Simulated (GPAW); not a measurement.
# Ag chain with two Mg atoms in line: current against bias, fitted and tested on a withheld row

System: Ag chain with two Mg atoms in line, 14 Ag and 2 Mg in the cell. Cell as run: a = 9.000, b = 9.000, c = 43.128 Å, angles 90.0, 90.0, 90.0°, 16 atoms. From the study “A Ag chain with two Mg atoms in line: relaxation, then transmission at several levels”.

Method: GPAW LCAO, PAW setups; relaxation of the junction within the symmetry of its start, lead ends held; GPAW LCAO, PAW setups; Landauer transmission from Green's functions with principal layers (ASE), zero bias (GPAW 26.7.0). Settings shared by all rows: DZP basis, PBE, grid spacing 0.2 Å, smearing width 0.1 eV, energies (-2, 2, 0.025) eV, broadening 0.0001 eV, 1×1×2 SCF mesh, 11 k-points along the leads, period 10.64 Å, temperature 300 K. The leads kept an estimated spacing and the cell its length, so the junction may be under some tension or compression. The geometry comes from the orbital basis, which tends to overbind, and kept the symmetry of the start, so a structure of lower symmetry may lie lower. The currents use the zero-bias T(E) throughout, which holds only while the bias is small against the distance to the nearest feature.

Current through one cell, from the zero-bias transmission. not self-consistent under bias; the bias window is split evenly.

Computed values, one withheld:

```csv
bias (V),current (μA)
0.1,7.4
0.2,14.7
0.5,36.8
1,73.1
1.5,?
2,144.1
```

Fit the rows given and predict the current at bias = 1.5 V.

**Law.** With a transmission fixed at zero bias and a window split evenly, the current is odd in the bias: the first term is the conductance and the next ones follow the change of the transmission across the window. In symbols, I = c1 V + c3 V³ + c5 V⁵, with current in μA.

**Fit.** Least squares on 5 rows gives c1 = 73.742, c3 = -0.7126 and c5 = 0.072383.

```csv
bias (V),computed,fit,computed − fit
0.1,7.4,7.37,0.03
0.2,14.7,14.74,-0.04
0.5,36.8,36.78,0.02
1,73.1,73.10,0.00
2,144.1,144.10,0.00
```

In this fit the linear term is a conductance of 0.952 G₀ (G₀ = 77.48 μS).

**Prediction.** At bias = 1.5 V the law predicts 108.76 μA. The computed value is 109.0 μA, 0.24 above the prediction (0.2 % of it). The row lies between fitted rows, so this is an interpolation. The miss is 10 times the rms residual of the fit, 0.02.

The run (GPAW, transmission, PBE, LCAO, MgAg7, 16 atoms, k-mesh 1×1×2, basis dzp, transverse mesh 1×1) took 1.9 min on 1 thread of Arm Neoverse V1, shared host.

[Logs are printed without paths, hosts, clocks, repeated set-up lines and the standing remarks that a program may print on its own settings, such as how far it seeks lower states.]

[Hosts, paths, dates, database ids (printed as entryN), source tags and the programs' standing remarks are cut or masked in the printed files.]
